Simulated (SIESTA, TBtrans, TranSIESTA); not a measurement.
**Green-function transport: 5 layers of Al in Cu(100), on the host's in-plane sites (partly relaxed at zero bias, lead layers held)**

A study of how the conductance of 5 layers of Al in Cu(100), on the host's in-plane sites (partly relaxed at zero bias, lead layers held) changes with the level of theory. The current runs along the third cell vector; the first and last atoms are layers of the leads.

Calculated with SIESTA 5.4.2, TranSIESTA 5.4.2 and TBtrans 5.4.2; PBE, numerical atomic orbitals (DZP), PseudoDojo norm-conserving files converted to PSML; periodic bulk run, in the first sound run; inputs show where later runs differ.

Most raw output is cut from this account.

In doubt: a PseudoDojo file used here is known to give poor structures and forces (steps 3, 4, 5, 6, 7, 8), which bears on pressures, cells, forces and phonons.

### Step 1. Starting point

The cell holds 18 atoms: 13 Cu and 5 Al. Cell: a = 2.574 Å, b = 2.574 Å, c = 36.102 Å, α = 90.0°, β = 90.0°, γ = 90.0°. Regions: left electrode layer, 4 atoms (4 Cu); scattering region, 10 atoms (5 Cu and 5 Al); right electrode layer, 4 atoms (4 Cu). The structure's axis is c.

### Step 2. Relaxing the channel

The cell was put together by a script, and a conductance hangs on how the channel binds, so the channel relaxes first, in a cell of fixed length. The input lists the atoms that are held; the electrode layers are among them, since they must match the electrode run.

Contents of RELAX.fdf:

```
SystemLabel RELAX
NumberOfAtoms 18
NumberOfSpecies 2
%block ChemicalSpeciesLabel
  1 29 Cu
  2 13 Al
%endblock ChemicalSpeciesLabel
LatticeConstant 1.0 Ang
%block LatticeVectors
  2.573869 0.000000 0.000000
  0.000000 2.573869 0.000000
  0.000000 0.000000 36.101746
%endblock LatticeVectors
AtomicCoordinatesFormat Ang
%block AtomicCoordinatesAndAtomicSpecies
  0.000000 0.000000 0.910000 1
  1.286934 1.286934 2.730000 1
  0.000000 0.000000 4.550000 1
  1.286934 1.286934 6.370000 1
  0.000000 0.000000 8.190000 1
  1.286934 1.286934 10.010000 1
  0.000000 0.000000 12.164175 2
  1.286934 1.286934 14.652524 2
  0.000000 0.000000 17.140873 2
  1.286934 1.286934 19.629222 2
  0.000000 0.000000 22.117572 2
  1.286934 1.286934 24.271746 1
  0.000000 0.000000 26.091746 1
  1.286934 1.286934 27.911746 1
  0.000000 0.000000 29.731746 1
  1.286934 1.286934 31.551746 1
  0.000000 0.000000 33.371746 1
  1.286934 1.286934 35.191746 1
%endblock AtomicCoordinatesAndAtomicSpecies
XC.Functional GGA
XC.Authors PBE
PAO.BasisSize DZP
PAO.EnergyShift 0.01 Ry
PAO.SplitNorm 0.15
Mesh.Cutoff 250 Ry
ElectronicTemperature 800 K
Spin non-polarized
MaxSCFIterations 70
SCF.MustConverge true
SCF.DM.Tolerance 0.001
SCF.H.Tolerance 0.01 eV
SCF.Mixer.Method Pulay
SCF.Mixer.Weight 0.05
SCF.Mixer.History 10
WriteMullikenPop 1
%block kgrid.MonkhorstPack
  6 0 0 0.0
  0 6 0 0.0
  0 0 2 0.0
%endblock kgrid.MonkhorstPack
Diag.ParallelOverK true
MD.TypeOfRun Broyden
MD.Steps 16
MD.MaxForceTol 0.08 eV/Ang
MD.MaxDispl 0.15 Ang
Geometry.Must.Converge false
WriteForces true
WriteMDXmol true
%block Geometry.Constraints
  atom [1 -- 4]
  atom [15 -- 18]
%endblock Geometry.Constraints
```

Launch:

```bash
$ OMP_NUM_THREADS=1 mpirun -n 4 siesta RELAX.fdf > relax.out
```

Wall time 9.9 min (4 MPI ranks of Arm Neoverse V2, shared host); peak memory 1.1 GiB.

One of the self-consistent cycles on the way hit its cap; the geometry one move past that of the least force is carried on.

### Step 3. The electrode

This step: PBE, numerical atomic orbitals (DZP), PseudoDojo norm-conserving files converted to PSML; periodic bulk run (SIESTA 5.4.2).

System of this step: principal layer of the lead. Symmetry: Fm-3m, No. 225, cubic system. Conventional cell: a = 3.640 Å, b = 3.640 Å, c = 3.640 Å, α = 90.00°, β = 90.00°, γ = 90.00°. Cu has 12 Cu at 2.57 Å nearest.

First the electrode alone: a periodic run of one principal layer, saved for the self-energies. Its Fermi level is the reference for all that follows.

Contents of ELEC.fdf:

```
SystemLabel ELEC
NumberOfAtoms 4
NumberOfSpecies 2
%block ChemicalSpeciesLabel
  1 29 Cu
  2 13 Al
%endblock ChemicalSpeciesLabel
LatticeConstant 1.0 Ang
%block LatticeVectors
  2.573869 0.000000 0.000000
  0.000000 2.573869 0.000000
  0.000000 0.000000 7.280000
%endblock LatticeVectors
AtomicCoordinatesFormat Ang
%block AtomicCoordinatesAndAtomicSpecies
  0.000000 0.000000 0.910000 1
  1.286934 1.286934 2.730000 1
  0.000000 0.000000 4.550000 1
  1.286934 1.286934 6.370000 1
%endblock AtomicCoordinatesAndAtomicSpecies
XC.Functional GGA
XC.Authors PBE
PAO.BasisSize DZP
PAO.EnergyShift 0.01 Ry
PAO.SplitNorm 0.15
Mesh.Cutoff 300 Ry
ElectronicTemperature 300 K
Spin non-polarized
MaxSCFIterations 200
SCF.MustConverge true
SCF.DM.Tolerance 0.0001
SCF.H.Tolerance 0.001 eV
SCF.Mixer.Method Pulay
SCF.Mixer.Weight 0.05
SCF.Mixer.History 10
WriteMullikenPop 1
%block kgrid.MonkhorstPack
  10 0 0 0.0
  0 10 0 0.0
  0 0 14 0.0
%endblock kgrid.MonkhorstPack
Diag.ParallelOverK true
TS.HS.Save true
TS.DE.Save true
```

Launch:

```bash
$ OMP_NUM_THREADS=1 mpirun -n 4 siesta ELEC.fdf > dzp.lead.out
```

It took 11 s on 4 MPI ranks; peak memory 0.68 GiB.

Numbers from this step:

| Property | Result |
| --- | --- |
| free energy | -20633.3220 eV |
| Fermi energy | -1.046 eV |
| orbitals | 76 |
| largest coupling past the next principal layer | 0 eV |

SIESTA lists orbital radii in bohr. The longest on the lead's atoms, 6.29 bohr, is 3.33 Å, so two such orbitals overlap up to 6.66 Å; the nearest atoms of layers two apart are 9.28 Å apart. The projectors of the pseudopotentials let the Hamiltonian reach a little farther than the overlap.

A principal layer may touch only the next one. The stored Hamiltonian has no element past the next layer.

### Step 4. The junction at zero bias

This step: PBE, numerical atomic orbitals (DZP), PseudoDojo norm-conserving files converted to PSML; open system by non-equilibrium Green functions (TranSIESTA 5.4.2).

System of this step: 5 layers of Al in Cu(100), on the host's in-plane sites as built, then partly relaxed. The cell holds 18 atoms: 13 Cu and 5 Al. Cell: a = 2.574 Å, b = 2.574 Å, c = 36.102 Å, α = 90.0°, β = 90.0°, γ = 90.0°. Regions: left electrode layer, 4 atoms (4 Cu); scattering region, 10 atoms (5 Cu and 5 Al); right electrode layer, 4 atoms (4 Cu). The structure's axis is c.

The scattering region is made self-consistent with the leads attached; the density comes from a contour in the complex plane, and the charge is free to flow in or out.

Contents of DEV.fdf:

```
SystemLabel DEV
NumberOfAtoms 18
NumberOfSpecies 2
%block ChemicalSpeciesLabel
  1 29 Cu
  2 13 Al
%endblock ChemicalSpeciesLabel
LatticeConstant 1.0 Ang
%block LatticeVectors
  2.573869 0.000000 0.000000
  0.000000 2.573869 0.000000
  0.000000 0.000000 36.101746
%endblock LatticeVectors
AtomicCoordinatesFormat Ang
%block AtomicCoordinatesAndAtomicSpecies
  0.000000 0.000000 0.910000 1
  1.286934 1.286934 2.730000 1
  0.000000 0.000000 4.550000 1
  1.286934 1.286934 6.370000 1
  0.000000 0.000000 8.529246 1
  1.286935 1.286935 10.499412 1
  -0.000001 -0.000001 12.262259 2
  1.286934 1.286934 14.489796 2
  0.000000 0.000000 17.141579 2
  1.286934 1.286934 19.791307 2
  -0.000001 -0.000001 22.022014 2
  1.286936 1.286936 23.783701 1
  0.000000 0.000000 25.768392 1
  1.286936 1.286936 27.879022 1
  0.000000 0.000000 29.731746 1
  1.286934 1.286934 31.551746 1
  0.000000 0.000000 33.371746 1
  1.286934 1.286934 35.191746 1
%endblock AtomicCoordinatesAndAtomicSpecies
XC.Functional GGA
XC.Authors PBE
PAO.BasisSize DZP
PAO.EnergyShift 0.01 Ry
PAO.SplitNorm 0.15
Mesh.Cutoff 300 Ry
ElectronicTemperature 300 K
Spin non-polarized
MaxSCFIterations 200
SCF.MustConverge true
SCF.DM.Tolerance 0.002
SCF.H.Tolerance 0.03 eV
TS.SCF.DM.Tolerance 0.0001
TS.SCF.H.Tolerance 2.205e-04 Ry
SCF.Mixer.Method Pulay
SCF.Mixer.Weight 0.05
SCF.Mixer.History 10
WriteMullikenPop 1
%block kgrid.MonkhorstPack
  10 0 0 0.0
  0 10 0 0.0
  0 0 2 0.0
%endblock kgrid.MonkhorstPack
%block TS.Elecs
  Left
  Right
%endblock TS.Elecs
%block TS.Elec.Left
  HS ELEC.TSHS
  DM-init bulk
  chemical-potential Left
  semi-inf-direction -A3
  electrode-position 1
  bulk true
  Eta 0.0001 eV
  Out-of-core true
  tbt.Out-of-core false
%endblock TS.Elec.Left
%block TS.Elec.Right
  HS ELEC.TSHS
  DM-init bulk
  chemical-potential Right
  semi-inf-direction +A3
  electrode-position end -1
  bulk true
  Eta 0.0001 eV
  Out-of-core true
  tbt.Out-of-core false
%endblock TS.Elec.Right
%block TS.ChemPots
  Left
  Right
%endblock TS.ChemPots
%block TS.ChemPot.Left
  mu V/2
  contour.eq
    begin
      C-Left
      T-Left
    end
%endblock TS.ChemPot.Left
%block TS.Contour.C-Left
  part circle
  from -130.0 eV + V/2 to -10 kT + V/2
  points 40
  method g-legendre
%endblock TS.Contour.C-Left
%block TS.Contour.T-Left
  part tail
  from prev to inf
  points 10
  method g-fermi
%endblock TS.Contour.T-Left
%block TS.ChemPot.Right
  mu -V/2
  contour.eq
    begin
      C-Right
      T-Right
    end
%endblock TS.ChemPot.Right
%block TS.Contour.C-Right
  part circle
  from -130.0 eV - V/2 to -10 kT - V/2
  points 40
  method g-legendre
%endblock TS.Contour.C-Right
%block TS.Contour.T-Right
  part tail
  from prev to inf
  points 10
  method g-fermi
%endblock TS.Contour.T-Right
TS.Elecs.Neglect.Principal true
TS.Contours.Eq.Pole 2.5 eV
%block TS.Contours.nEq
  neq
%endblock TS.Contours.nEq
%block TS.Contour.nEq.neq
  part line
  from -|V|/2 - 5 kT to |V|/2 + 5 kT
  delta 0.02 eV
  method mid-rule
%endblock TS.Contour.nEq.neq
Diag.ParallelOverK true
SaveElectrostaticPotential true
DM.UseSaveDM true
SolutionMethod transiesta
TS.Voltage 0 eV
TS.SCF.dQ.Converge false
TS.Contours.nEq.Eta 0.005 eV
```

Launch:

```bash
$ OMP_NUM_THREADS=1 mpirun -n 4 siesta DEV.fdf > dzp.scf0.out
```

The job ended after 5.5 min (4 MPI ranks; peak memory 1.1 GiB).

The run finished; it serves as a test, and its numbers are not taken as the result.

The cycle met its tolerances with 110 electrons missing, so this case is not a sound solution and its transmission is not used. The charge balance is the check that shows it.

### Step 5. Self-consistent junction, 0 V, case periodic cell

This step: PBE, numerical atomic orbitals (DZP), PseudoDojo norm-conserving files converted to PSML; periodic run of the junction (SIESTA 5.4.2).

Changed here: periodic cell. A periodic run needs no contour and no self-energies in its cycle; at zero bias it agrees with the open one where the leads screen well.

DEV.fdf: that of step 4 with these lines changed.

```diff
@@ -44,6 +44,4 @@
 SCF.MustConverge true
-SCF.DM.Tolerance 0.002
-SCF.H.Tolerance 0.03 eV
-TS.SCF.DM.Tolerance 0.0001
-TS.SCF.H.Tolerance 2.205e-04 Ry
+SCF.DM.Tolerance 0.0001
+SCF.H.Tolerance 0.001 eV
 SCF.Mixer.Method Pulay
@@ -141,5 +139,3 @@
 DM.UseSaveDM true
-SolutionMethod transiesta
-TS.Voltage 0 eV
-TS.SCF.dQ.Converge false
-TS.Contours.nEq.Eta 0.005 eV
+SolutionMethod diagon
+TS.HS.Save true
```

Launch:

```bash
$ OMP_NUM_THREADS=1 mpirun -n 4 siesta DEV.fdf > periodic.scf0.out
```

Run time: 3.4 min. Hardware: 4 MPI ranks; peak memory 1.1 GiB.

Counted from each run's Fermi level, the end layer's on-site energies lie 0.11 eV from those of the bulk electrode, a step that scatters a little. The largest force on an atom between the electrode layers is 0.85 eV/Å.

### Step 6. T(E) at 0 V

This step: PBE, numerical atomic orbitals (DZP), PseudoDojo norm-conserving files converted to PSML; Hamiltonian of the periodic cell between leads' self-energies (TBtrans 5.4.2).

T(E) comes from the Green function of the saved Hamiltonian with both leads attached, energy by energy.

Contents of TBT.fdf:

```
TS.Voltage 0 eV
TBT.HS DEV.TSHS
%block TBT.k
  20 0 0 0.0
  0 20 0 0.0
  0 0 1 0.0
%endblock TBT.k
%block TBT.Contour.line
  from -0.62 eV to 0.62 eV
  delta 0.04 eV
  method mid-rule
%endblock TBT.Contour.line
TBT.T.Bulk true
TBT.DOS.Gf true
TBT.T.Eig 0
TBT.Elecs.Eta 0.0001 eV
%include DEV.fdf
```

Launch:

```bash
$ OMP_NUM_THREADS=1 mpirun -n 4 tbtrans TBT.fdf > periodic.tbt0.out
```

Elapsed: 71 s, on 4 MPI ranks; peak memory 0.19 GiB.

Numbers from this step:

- transmission at the Fermi level: 0.4934
- open channels of the lead: 0.8922
- conductance: 0.4885 G₀
- conductance per area: 5.71e14 S/m²

One spin. Transmission against energy, zero at the Fermi level:

| energy (eV) | transmission |
| --- | --- |
| -0.600 | 0.506 |
| -0.560 | 0.521 |
| -0.520 | 0.531 |
| -0.480 | 0.553 |
| -0.440 | 0.548 |
| -0.400 | 0.534 |
| -0.360 | 0.525 |
| -0.320 | 0.529 |
| -0.280 | 0.511 |
| -0.240 | 0.496 |
| -0.200 | 0.479 |
| -0.160 | 0.467 |
| -0.120 | 0.456 |
| -0.080 | 0.479 |
| -0.040 | 0.484 |
| 0.000 | 0.493 |
| 0.040 | 0.488 |
| 0.080 | 0.495 |
| 0.120 | 0.494 |
| 0.160 | 0.482 |
| 0.200 | 0.475 |
| 0.240 | 0.478 |
| 0.280 | 0.486 |
| 0.320 | 0.472 |
| 0.360 | 0.480 |
| 0.400 | 0.472 |
| 0.440 | 0.466 |
| 0.480 | 0.493 |
| 0.520 | 0.497 |
| 0.560 | 0.475 |
| 0.600 | 0.490 |

At the mean Fermi level; k in fractions of b1, b2. Transmission by k, the first 40 of 202 rows:

| k1 | k2 | weight | t |
| --- | --- | --- | --- |
| -0.45 | 0 | 0.005 | 0.1108 |
| -0.4 | 0 | 0.005 | 0.5103 |
| -0.35 | 0 | 0.005 | 0.7133 |
| -0.3 | 0 | 0.005 | 0.008216 |
| -0.25 | 0 | 0.005 | 0.6421 |
| -0.2 | 0 | 0.005 | 0.5727 |
| -0.15 | 0 | 0.005 | 0.4265 |
| -0.1 | 0 | 0.005 | 0.2545 |
| -0.05 | 0 | 0.005 | 0.1562 |
| 0 | 0 | 0.0025 | 0.1287 |
| 0.5 | 0 | 0.0025 | 2.19e-11 |
| -0.45 | 0.05 | 0.005 | 0.1254 |
| -0.4 | 0.05 | 0.005 | 0.5531 |
| -0.35 | 0.05 | 0.005 | 0.8236 |
| -0.3 | 0.05 | 0.005 | 5.87e-4 |
| -0.25 | 0.05 | 0.005 | 0.6424 |
| -0.2 | 0.05 | 0.005 | 0.5868 |
| -0.15 | 0.05 | 0.005 | 0.4612 |
| -0.1 | 0.05 | 0.005 | 0.2917 |
| -0.05 | 0.05 | 0.005 | 0.1873 |
| 0 | 0.05 | 0.005 | 0.1562 |
| 0.05 | 0.05 | 0.005 | 0.1873 |
| 0.1 | 0.05 | 0.005 | 0.2917 |
| 0.15 | 0.05 | 0.005 | 0.4612 |
| 0.2 | 0.05 | 0.005 | 0.5868 |
| 0.25 | 0.05 | 0.005 | 0.6424 |
| 0.3 | 0.05 | 0.005 | 5.87e-4 |
| 0.35 | 0.05 | 0.005 | 0.8236 |
| 0.4 | 0.05 | 0.005 | 0.5531 |
| 0.45 | 0.05 | 0.005 | 0.1254 |
| 0.5 | 0.05 | 0.005 | 4.48e-11 |
| -0.45 | 0.1 | 0.005 | 0.2882 |
| -0.4 | 0.1 | 0.005 | 0.4612 |
| -0.35 | 0.1 | 0.005 | 0.9463 |
| -0.3 | 0.1 | 0.005 | 0.1571 |
| -0.25 | 0.1 | 0.005 | 0.6396 |
| -0.2 | 0.1 | 0.005 | 0.6072 |
| -0.15 | 0.1 | 0.005 | 0.5437 |
| -0.1 | 0.1 | 0.005 | 0.4036 |
| -0.05 | 0.1 | 0.005 | 0.2917 |

Mulliken DOS an atom, one spin over height of the atomic layer and energy from the Fermi level.

Ten even steps from '_' (0.02 states/eV) to '@' (0.96 states/eV), each cell a mean:
```
--____..__....____##
--__..........____##
--__::::**::::....##
::____..__..______##
::________..______##
::__::--::--::____##
::________________##
::____..__..______%%
::__............__%%
--__..........____@@
--__..........____%%
--________________##
**__....__....____**
--__++%%==**==..__++
--__::--::--::____++
--__..........__..**
--__..............**
--__............__%%
--__..........____@@
::__..........____@@
::__....__....____@@
::____..__..______%%
```
Columns: height of the atomic layer (Å) from 8.53 to 27.9 (not evenly spaced); rows upwards: energy from the Fermi level (eV) from -0.6 to 0.6.

One spin. Open channels of the lead against energy, zero at the Fermi level:

| energy (eV) | open channels of the lead |
| --- | --- |
| -0.600 | 0.832 |
| -0.560 | 0.852 |
| -0.480 | 0.862 |
| -0.440 | 0.862 |
| -0.360 | 0.882 |
| -0.320 | 0.882 |
| -0.240 | 0.882 |
| -0.200 | 0.852 |
| -0.160 | 0.852 |
| -0.080 | 0.892 |
| -0.040 | 0.912 |
| 0.000 | 0.892 |
| 0.040 | 0.892 |
| 0.080 | 0.892 |
| 0.160 | 0.912 |
| 0.200 | 0.912 |
| 0.240 | 0.912 |
| 0.320 | 0.952 |
| 0.360 | 0.952 |
| 0.440 | 0.952 |
| 0.480 | 0.952 |
| 0.560 | 0.972 |
| 0.600 | 0.972 |

One spin; device region. Density of states, device against energy, zero at the Fermi level; read off at these points:

| energy (eV) | density of states, device (states/eV) |
| --- | --- |
| -0.600 | 1.89 |
| -0.560 | 2.07 |
| -0.480 | 2.29 |
| -0.440 | 2.39 |
| -0.360 | 2.37 |
| -0.320 | 2.36 |
| -0.240 | 1.99 |
| -0.200 | 1.68 |
| -0.160 | 5.68 |
| -0.080 | 2.19 |
| -0.040 | 1.77 |
| 0.000 | 1.91 |
| 0.040 | 2.27 |
| 0.080 | 2.17 |
| 0.120 | 2.30 |
| 0.160 | 2.18 |
| 0.200 | 1.76 |
| 0.240 | 1.69 |
| 0.320 | 3.29 |
| 0.360 | 1.66 |
| 0.440 | 1.84 |
| 0.480 | 3.32 |
| 0.560 | 2.18 |
| 0.600 | 1.75 |

The conductance is 0.489 G0. The layers next to the electrodes carry up to 7.5 times the density of states of their neighbours, as a mean over the energy window, which a clean join to the bulk electrodes would not give, so these densities of states aren't the junction's own. In two junctions of this kind that were run again with their own Hamiltonian in the electrode layers, the excess vanished and the conductance moved by 4 and 5 % (one of them with a smaller broadening too); single k-points can move more. By hand: With G0 = 2e²/h = 77.48 µS, G = 0.489 × 77.48 µS = 37.8 µS, a resistance of 26.4 kΩ a cell. Per area that is a resistance of 0.00175 Ω µm², or 0.797 fΩ m² once the contact resistance of the lead's 0.8969 channels (thermal mean) is taken off.

### Step 7. The junction at zero bias, case basis SZP, periodic cell

This step: PBE, numerical atomic orbitals (SZP), PseudoDojo norm-conserving files converted to PSML; periodic run of the junction (SIESTA 5.4.2).

Changed here: basis SZP, periodic cell. A smaller basis is cheaper as a rule and a larger one more complete; the conductance shows what that is worth. The electrode was run again at this level first.

DEV.fdf: that of step 5 with these lines changed.

```diff
@@ -36,3 +36,3 @@
 XC.Authors PBE
-PAO.BasisSize DZP
+PAO.BasisSize SZP
 PAO.EnergyShift 0.01 Ry
```

Launch:

```bash
$ OMP_NUM_THREADS=1 mpirun -n 4 siesta DEV.fdf > szp.scf0.out
```

Run time: 1.7 min. Hardware: 4 MPI ranks; peak memory 0.96 GiB.

Counted from each run's Fermi level, the end layer's on-site energies lie 0.14 eV from those of the bulk electrode, a step that scatters a little. The largest force on an atom between the electrode layers is 1.3 eV/Å.

### Step 8. Transmission at zero bias

This step: PBE, numerical atomic orbitals (SZP), PseudoDojo norm-conserving files converted to PSML; Hamiltonian of the periodic cell between leads' self-energies (TBtrans 5.4.2).

TBT.fdf is that of step 6.

Launch:

```bash
$ OMP_NUM_THREADS=1 mpirun -n 4 tbtrans TBT.fdf > szp.tbt0.out
```

The job ended after 27 s (4 MPI ranks; peak memory 0.2 GiB).

One spin. Transmission against energy, zero at the Fermi level:

| energy (eV) | transmission |
| --- | --- |
| -0.600 | 0.405 |
| -0.560 | 0.404 |
| -0.520 | 0.403 |
| -0.480 | 0.416 |
| -0.440 | 0.417 |
| -0.400 | 0.423 |
| -0.360 | 0.430 |
| -0.320 | 0.421 |
| -0.280 | 0.401 |
| -0.240 | 0.411 |
| -0.200 | 0.409 |
| -0.160 | 0.407 |
| -0.120 | 0.420 |
| -0.080 | 0.406 |
| -0.040 | 0.402 |
| 0.000 | 0.397 |
| 0.040 | 0.391 |
| 0.080 | 0.382 |
| 0.120 | 0.387 |
| 0.160 | 0.399 |
| 0.200 | 0.385 |
| 0.240 | 0.382 |
| 0.280 | 0.379 |
| 0.320 | 0.355 |
| 0.360 | 0.365 |
| 0.400 | 0.352 |
| 0.440 | 0.349 |
| 0.480 | 0.350 |
| 0.520 | 0.362 |
| 0.560 | 0.359 |
| 0.600 | 0.371 |

The conductance is 0.396 G0, 19 % under that of the case periodic cell. The layers next to the electrodes carry up to 5.1 times the density of states of their neighbours, as a mean over the energy window, which a clean join to the bulk electrodes would not give, so these densities of states aren't the junction's own. In two junctions of this kind that were run again with their own Hamiltonian in the electrode layers, the excess vanished and the conductance moved by 4 and 5 % (one of them with a smaller broadening too); single k-points can move more. Per area that is a resistance of 0.00216 Ω µm², or 1.21 fΩ m² once the contact resistance of the lead's 0.9071 channels (thermal mean) is taken off.

### Step 9. The junction at zero bias, case functional LDA, periodic cell

This step: LDA, numerical atomic orbitals (DZP), PseudoDojo norm-conserving files converted to PSML; periodic run of the junction (SIESTA 5.4.2).

Changed here: functional LDA, periodic cell. The functional moves the levels of the channel against the Fermi level. The electrode was run again at this level first.

DEV.fdf: that of step 7 with these lines changed.

```diff
@@ -34,5 +34,5 @@
 %endblock AtomicCoordinatesAndAtomicSpecies
-XC.Functional GGA
-XC.Authors PBE
-PAO.BasisSize SZP
+XC.Functional LDA
+XC.Authors PW92
+PAO.BasisSize DZP
 PAO.EnergyShift 0.01 Ry
```

Launch:

```bash
$ OMP_NUM_THREADS=1 mpirun -n 4 siesta DEV.fdf > lda.scf0.out
```

Wall time 2.8 min (4 MPI ranks); peak memory 1.1 GiB.

Counted from each run's Fermi level, the end layer's on-site energies lie 0.11 eV from those of the bulk electrode, a step that scatters a little. The largest force on an atom between the electrode layers is 0.84 eV/Å.

(Continued in part 2 of 2.)

[Logs are printed without paths, hosts, clocks, repeated set-up lines and the standing remarks that a program may print on its own settings, such as how far it seeks lower states.]

[Hosts, paths, dates, database ids (printed as entryN), source tags and the programs' standing remarks are cut or masked in the printed files.]
